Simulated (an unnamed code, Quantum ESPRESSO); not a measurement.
# Complex bands of KTaO3, cubic perovskite type, lattice constant set to 3.969 Å, part 4 of 4

Wanted: the complex band structure of KTaO3, cubic perovskite type, lattice constant set to 3.969 Å, as for a tunnel barrier.

Quantum ESPRESSO 7.5; plane-wave DFT, LDA, JTH PAW pseudopotentials; cross-check by the unnamed code with PAW datasets.

So far. Step 2 (SCF with pw.x): The run needed 12 iterations to bring the estimated error under 1e-09 Ry. Step 5 (Complex bands with pwcond.x, with kind = 1): The message: “do_cond (5010): reading inputcond namelist”. The namelist reader stops at a key that the namelist doesn't hold; the line has to be put right or, where the proper key already stands in the input, deleted.

### 6. Cross-check with the unnamed code

As a check, the same structure is run in the unnamed code.

Level of this step: plane-wave DFT, LDA, unnamed-code PAW (unnamed code).

The input, input.yaml:

```yaml
crystal:
  lattice:
    - [3.969, 0.0, 0.0]
    - [0.0, 3.969, 0.0]
    - [0.0, 0.0, 3.969]
  atoms:
    - { symbol: K, position: [0.0, 0.0, 0.0] }
    - { symbol: O, position: [0.5, 0.5, 0.0] }
    - { symbol: Ta, position: [0.5, 0.5, 0.5] }
    - { symbol: O, position: [0.5, 0.0, 0.5] }
    - { symbol: O, position: [0.0, 0.5, 0.5] }
kpoints:
  mp_grid: { grid: [6, 6, 6] }
hamiltonian:
  xc: lda
scf:
  occupations: { method: fixed }
  convergence: { dr2_threshold: 1.0e-09 }
output:
  transmission:
    leads: [[0, 0]]
    kpoints: [[0, 0], [0.5, 0], [0.5, 0.5], [0.25, 0]]
    e_range: [-2.04, 4.93]
    de: 0.17
```

Launch:

```console
dft run input.yaml --threads 2 --pin off --max-ram 4096MiB --backend cpu --events-out ev --progress --plain --runs-dir out
```

Numbers of over 12 decimals in the logs are rounded to 6 here.

The program printed:

```text
Engine: dft, x86_64-unknown-linux-gnu
Pseudopotentials: kind: paw
Pseudopotential: K, paw, valence charge 9, recommended cutoff 420 eV (normal), K.paw
Pseudopotential: O, paw, valence charge 6, recommended cutoff 420 eV (normal), O.paw
Pseudopotential: Ta, paw, valence charge 13, recommended cutoff 420 eV (normal), Ta.paw
Functional definition: SPW92
  exchange = slater_x
  correlation = pw_c
Crystal: 5 atoms, lattice volume = 62.524 Å³
Basis set: ecut = 420 eV, 1213 PW (Γ)
Bands: 25, of which v1, the nominal top of the filled ones, is band 20 counted from 1 (19 counted from 0)
Symmetry: 48 space group operations
Space group: Pm-3m (ITA 221), of the structure as read, at distance tolerance 4.0e-5 Å
k-points: 20 of 216
Non-local potential: K, projectors of the file, l = 0: 3, l = 1: 2, l = 2: 2
Non-local potential: O, projectors of the file, l = 0: 2, l = 1: 2, l = 2: 1
Non-local potential: Ta, projectors of the file, l = 0: 3, l = 1: 2, l = 2: 2, l = 3: 1
PAW form: soft (Blöchl's): semilocal exchange-correlation on the pseudo side does not see the compensation charge
PAW frozen core: K, regenerated for the run's functional, and the local potential with it (the file was generated under x = pbe(κ = 0.804, μ = 0.219515), c = pbe(β = 0.066725))
PAW frozen core: O, regenerated for the run's functional, and the local potential with it (the file was generated under x = pbe(κ = 0.804, μ = 0.219515), c = pbe(β = 0.066725))
PAW frozen core: Ta, regenerated for the run's functional, and the local potential with it (the file was generated under x = pbe(κ = 0.804, μ = 0.219515), c = pbe(β = 0.066725))
PAW one-centre angular grid: K, 110 points (default); XC on 64 Gauss nodes
PAW one-centre angular grid: O, 110 points (default); XC on 64 Gauss nodes
PAW one-centre angular grid: Ta, 590 points (default); XC on 64 Gauss nodes
Initial density: superposition of atomic densities (neutral atoms: chi_scale 0, normalization atom), corrected by the library's trained network
Initial wavefunctions: pseudopotential atomic-orbital guess
Functional: x = slater, c = lda
SCF iter   1: F=—  HF=-12851.071076 eV  |F-HF|=—  |Δ(HF+E_count)|=         —  Δρ=1.99e-2  dr2=2.32e-1  ethr=1.77e-3  ⟨swp⟩=4.5  Hψ=2116  notcnv=0  defer=48
preconditioner: auto → Resta (q_TF=auto, 2.533 Å⁻¹)  ε∞=4.9  [insulator: Δε(μ)=1.772 eV  Ē_g=13.031 eV  n_scr=18 (ndim 8)  ℏωp=25.7 eV  f_vac=0.016  ε∞_Penn≈4.9]
SCF iter   2: F=—  HF=-12851.020785 eV  |F-HF|=—  |Δ(HF+E_count)|=   5.03e-2  Δρ=6.77e-3  dr2=1.47e-2  ethr=5.80e-4  ⟨swp⟩=2.0  Hψ=901  notcnv=0  defer=49
SCF iter   3: F=—  HF=-12851.017005 eV  |F-HF|=—  |Δ(HF+E_count)|=   3.78e-3  Δρ=2.56e-3  dr2=2.23e-3  ethr=3.66e-5  ⟨swp⟩=2.0  Hψ=816  notcnv=0  defer=53
SCF iter   4: F=—  HF=-12851.016382 eV  |F-HF|=—  |Δ(HF+E_count)|=   6.23e-4  Δρ=3.32e-4  dr2=5.25e-5  ethr=5.59e-6  ⟨swp⟩=2.0  Hψ=767  notcnv=0  defer=53
SCF iter   5: F=—  HF=-12851.016383 eV  |F-HF|=—  |Δ(HF+E_count)|=   1.44e-6  Δρ=4.93e-5  dr2=2.07e-6  ethr=1.31e-7  ⟨swp⟩=2.8  Hψ=774  notcnv=0  defer=22
SCF iter   6: F=—  HF=-12851.016384 eV  |F-HF|=—  |Δ(HF+E_count)|=   6.47e-7  Δρ=1.29e-5  dr2=1.63e-7  ethr=5.17e-9  ⟨swp⟩=2.5  Hψ=787  notcnv=0  defer=20
SCF iter   7: F=—  HF=-12851.016384 eV  |F-HF|=—  |Δ(HF+E_count)|=   9.72e-9  Δρ=2.34e-6  dr2=2.76e-9  ethr=4.09e-10  ⟨swp⟩=2.3  Hψ=696  notcnv=0  defer=20
SCF iter   8: F=-12851.016384 eV  HF=-12851.016384 eV  |F-HF|=2.36e-11  |Δ(HF+E_count)|=  2.00e-10  Δρ=3.80e-7  dr2=7.45e-11  ethr=2.50e-12  ⟨swp⟩=8.2  Hψ=1733  notcnv=0
SCF 1 converged in 8 iterations: F = -12851.016384 eV  dr2 = 7.45e-11
  greatest PAW one-centre occupation: 1.000 electrons in one spin orbital (limit 2), on the Ta atom at site 2 (counted from 0), in its partial waves of l = 0
transmission: 6 of 24 steps passed
transmission: 12 of 24 steps passed
transmission: 18 of 24 steps passed
transmission: 24 of 24 steps passed
SCF converged after 8 iterations
Free energy (F): -12851.016384 eV
Harris-Foulkes:  -12851.016384 eV  (|F-HF|=2.36e-11)
Internal energy: -12851.016384 eV  (E = F + TS)
E sigma→0 (E₀):  -12851.016384 eV
Fermi energy:    8.598489 eV
--- Per-component energies (eV) ---
  E_band       = -255.819801
  E_kinetic    = 1142.318554
  E_local      = -2209.969232  (includes V_loc(G=0)·N_el)
  E_nonlocal   = 185.000013
  E_hartree    = 767.095359
  E_xc         = -567.816372
  E_vxc        = -647.948574  (∫ρ·V_xc dr)
  E_paw        = -9333.402761  (= ΣΔE_a)
  E_vpaw       = -259.418603  (= ΣTr[D̂ρ^β])
  E_aug_tail   = 0.007547  (compensation charges beyond the density's cutoff)
  E_ewald      = -2835.056659
  E_core_change = 0.807167  (= ΣΔE_core)
  E_smearing   = -0.000000  (= −TS)
  E_closure    = -0.000000  (closes the sum)
  Σ components = -12851.016384   (vs F -12851.016384, Δ=0.00e0)
--- Band table (eV; the first three rows and the last of 20) ---
  k-point 0: bands = [... 16 lower, 7.5078, 7.9914, 7.9914, 7.9914, 10.7001, 10.7001, 10.7001, 15.0907, ... 1 higher]
  k-point 1: bands = [... 16 lower, 7.2894, 7.3739, 7.8732, 7.8732, 10.7414, 11.5307, 11.5307, 15.5563, ... 1 higher]
  k-point 2: bands = [... 16 lower, 6.6162, 7.1263, 7.7867, 7.7867, 10.8269, 12.9523, 12.9523, 15.6154, ... 1 higher]
  k-point 19: bands = [... 16 lower, 4.6217, 8.5985, 8.5985, 8.5985, 15.1592, 15.1592, 15.1592, 17.3753, ... 1 higher]
--- Transmission ---
  basis      : 137 plane waves across, 6 finite elements along
  points     : 4, as listed
  energies   : 42 from -2.040000 to 4.930000 eV about the Fermi level, 0.170000 eV apart; the leads are filled to 1.050820 eV, and channels, transmission and decay are at 1.020000 eV
  crystal 0  : K1O3Ta1, at the sites [0, 0], period 3.9690 Å: whole cells are its period
    offset         : up to 0.0000 Å between an atom of the period and one for which it stands
    channels       : 0.000000e0 a spin
    conductance    : none, the energies end too early or step too widely for 300 K: set another output.transmission.e_range or a lower de, or, where they end at an eighth of basis.ecutwfc, a higher one
    slowest decay  : 0.2253 /Å at (0.0000, 0.0000)
```

Run time: 21 s. Hardware: 2 threads of Intel Xeon Platinum 8488C (Sapphire Rapids), shared host; peak memory 0.47 GiB.

This step gave:

* free energy: -12851.0164 eV
* gap by band count: 2.102 eV
* symmetry operations: 48
* slowest decay at the grid energy nearest mid-gap: 0.2253 Å⁻¹
* peak of the smallest κ at the zone centre: 0.2372 Å⁻¹
* peak of the smallest κ at (1/2, 0): 0.2589 Å⁻¹
* peak of the smallest κ at (1/4, 0): 0.2498 Å⁻¹
* valence top, on the run's zero: 8.598 eV

K across = (0, 0) in the cell's reciprocal vectors; values within 0.0025 1/Å of each other count once, columns are sorted by size at each energy, a dash where no further value was kept. Im kz of the slowest decaying states against energy, zero at the highest filled level of the SCF mesh:

```tsv
energy (eV)	decay 1 (Å⁻¹)	decay 2 (Å⁻¹)	decay 3 (Å⁻¹)
-2.04	0.210	0.455	0.684
-1.87	0.259	0.370	0.835
-1.53	0.342	1.06	1.08
-1.36	0.378	1.06	1.06
-1.02	0.104	0.178	0.438
-0.85	0.119	0.210	0.307
-0.68	0.380	0.484	1.03
-0.34	0.127	0.188	0.474
-0.17	0.157	0.212	0.506
0.00	0.180	0.227	0.531
0.17	0.198	0.236	0.553
0.34	0.214	0.240	0.565
0.68	0.237	0.579	0.599
0.85	0.233	0.247	0.584
1.02	0.225	0.255	0.588
1.36	0.199	0.268	0.594
1.53	0.180	0.274	0.595
1.87	0.121	0.282	0.521
2.04	0.0638	0.285	0.295
2.21	0.288	0.592	0.647
2.55	0.292	0.510	0.586
2.72	0.293	0.581	0.596
3.06	0.293	0.570	0.641
3.23	0.293	0.564	0.638
3.57	0.290	0.548	0.629
3.74	0.288	0.539	0.624
3.91	0.285	0.529	0.618
4.25	0.278	0.506	0.604
4.42	0.274	0.492	0.596
4.76	0.263	0.462	0.578
4.93	0.256	0.445	0.567
```

K across = (0, 0) in the cell's reciprocal vectors. Re kz of states that move upwards against energy, zero at the highest filled level of the SCF mesh:

```tsv
energy (eV)	channel 1 (Å⁻¹)	channel 2 (Å⁻¹)	channel 3 (Å⁻¹)	channel 4 (Å⁻¹)
-2.04	-0.564	-0.484	-0.484	-
-1.53	-0.605	-0.331	-0.273	-0.273
-1.02	-0.183	-	-	-
-0.51	-	-	-	-
0.00	-	-	-	-
0.51	-	-	-	-
1.02	-	-	-	-
1.36	-	-	-	-
1.87	-	-	-	-
2.38	0.142	0.142	-	-
2.89	0.256	0.256	-	-
3.40	0.350	0.350	-	-
3.91	0.442	0.442	-	-
4.42	0.542	0.542	-	-
4.93	0.683	0.683	-	-
```

K across = (1/2, 0) in the cell's reciprocal vectors; values within 0.0025 1/Å of each other count once, columns are sorted by size at each energy, a dash where no further value was kept. Im kz of the slowest decaying states against energy, zero at the highest filled level of the SCF mesh:

```tsv
energy (eV)	decay 1 (Å⁻¹)	decay 2 (Å⁻¹)	decay 3 (Å⁻¹)
-2.04	0.251	0.341	0.543
-1.87	0.222	0.385	0.596
-1.70	0.111	0.330	0.353
-1.53	0.268	0.668	1.05
-1.36	0.237	0.475	0.696
-1.02	0.462	0.741	0.754
-0.85	0.526	0.759	0.833
-0.68	0.110	0.139	0.578
-0.51	0.149	0.186	0.621
-0.34	0.176	0.215	0.658
-0.17	0.197	0.234	0.690
0.00	0.124	0.214	0.247
0.17	0.228	0.255	0.284
0.34	0.240	0.259	0.412
0.68	0.259	0.580	0.817
0.85	0.255	0.267	0.591
1.02	0.247	0.274	0.599
1.19	0.238	0.280	0.604
1.36	0.225	0.286	0.608
1.53	0.209	0.290	0.610
1.70	0.188	0.295	0.611
1.87	0.162	0.298	0.611
2.04	0.126	0.301	0.610
2.21	0.0668	0.303	0.607
2.55	0.307	0.599	0.883
2.72	0.308	0.594	0.883
2.89	0.308	0.587	0.882
3.06	0.308	0.580	0.881
3.23	0.308	0.571	0.879
3.40	0.307	0.562	0.877
3.57	0.306	0.550	0.874
3.74	0.304	0.538	0.871
3.91	0.302	0.524	0.868
4.25	0.296	0.489	0.860
4.42	0.292	0.468	0.855
4.59	0.288	0.442	0.851
4.76	0.283	0.410	0.849
4.93	0.223	0.277	0.503
```

K across = (1/2, 1/2) in the cell's reciprocal vectors; values within 0.0025 1/Å of each other count once, columns are sorted by size at each energy, a dash where no further value was kept. The Im kz of the slowest decaying states by energy, zero at the highest filled level of the SCF mesh:

```tsv
energy (eV)	decay 1 (Å⁻¹)	decay 2 (Å⁻¹)	decay 3 (Å⁻¹)
-2.04	0.187	0.650	1.24
-1.70	0.141	0.683	1.24
-1.36	0.111	0.712	1.24
-1.02	0.165	0.737	1.20
-0.68	0.202	0.758	1.08
-0.34	0.229	0.776	0.873
0.00	0.0209	0.0857	0.251
0.34	0.269	0.293	0.805
0.68	0.283	0.411	0.816
1.02	0.295	0.502	0.825
1.36	0.304	0.580	0.832
1.53	0.308	0.617	0.834
1.87	0.314	0.685	0.839
2.21	0.319	0.745	0.841
2.55	0.322	0.794	0.842
2.89	0.323	0.830	0.841
3.23	0.323	0.838	0.855
3.57	0.321	0.693	0.834
3.91	0.318	0.584	0.828
4.25	0.313	0.482	0.820
4.59	0.307	0.370	0.811
4.93	0.214	0.299	0.800
```

K across = (1/4, 0) in the cell's reciprocal vectors; values within 0.0025 1/Å of each other count once, columns are sorted by size at each energy, a dash where no further value was kept. Table of Im kz of the slowest decaying states by energy, zero at the highest filled level of the SCF mesh:

```tsv
energy (eV)	decay 1 (Å⁻¹)	decay 2 (Å⁻¹)	decay 3 (Å⁻¹)
-2.04	0.170	0.523	0.695
-1.70	0.203	0.225	0.258
-1.36	0.0254	0.234	0.538
-1.02	0.00772	0.501	0.619
-0.68	0.0869	0.111	0.465
-0.34	0.168	0.203	0.365
0.00	0.208	0.238	0.440
0.34	0.236	0.251	0.476
0.68	0.250	0.257	0.497
1.02	0.237	0.272	0.507
1.36	0.213	0.285	0.510
1.53	0.195	0.290	0.509
1.87	0.143	0.298	0.503
2.21	0.305	0.490	0.836
2.55	0.312	0.471	0.838
2.89	0.331	0.423	0.450
3.23	0.293	0.541	0.813
3.57	0.134	0.284	0.403
3.91	0.289	0.466	0.577
4.25	0.285	0.580	0.687
4.59	0.278	0.577	0.772
4.93	0.268	0.568	0.745
```

### 7. By hand

T falls as exp(−2κd). With κ = 0.221 1/Å, 10 Å of barrier pass exp(−2 × 0.221 × 10) = 0.012 of that channel, interfaces aside.

### 8. Outcome

```yaml
gap_on_the_scf_mesh: 2.06 eV
smallest_kappa_at_mid_gap_among_the_four_k_points_at_the_zone_centre: 0.221 Å⁻¹
peak_of_the_smallest_kappa_in_the_stop_band_at_the_zone_centre: 0.236 Å⁻¹
peak_of_the_smallest_kappa_in_the_stop_band_at_1_over_2_0: 0.256 Å⁻¹
peak_of_the_smallest_kappa_in_the_stop_band_at_1_over_4_0: 0.248 Å⁻¹
energy_of_the_peak_at_the_zone_centre_over_the_highest_filled_level: 0.68 eV
peak_at_the_zone_centre_by_dft: 0.237 Å⁻¹
```

With a gap of 2.06 eV on the mesh, the smallest κ at mid-gap among the four k points, at the zone centre is 0.221 Å⁻¹ (LDA, JTH PAW). For a barrier with the Fermi level at mid-gap the slowest state found, at the zone centre, loses a factor of ten in probability every 5.2 Å or so. Stop bands away from the zone centre are mostly wider than the gap, so their peaks can lie above the conduction bottom. At the zone centre pwcond's peak is 0.236 and the unnamed code's 0.237 1/Å, 1 % apart. A semilocal gap is too small, often by a third to a half and by more in narrow-gap crystals, so real barriers decay faster. Spin-orbit coupling is left out; depending on the atoms that carry the levels of interest, it can split and shift them by tenths of an eV to an eV or more.

[Logs are printed without paths, hosts, clocks, repeated set-up lines and the standing remarks that a program may print on its own settings, such as how far it seeks lower states.]

[Hosts, paths, dates, database ids (printed as entryN), source tags and the programs' standing remarks are cut or masked in the printed files.]

[Maps of the electrostatic potential energy from the unnamed code leave out the sawtooth potential of an applied field or a dipole correction, so their vacuum need not be flat; planar profiles and work functions include it.]
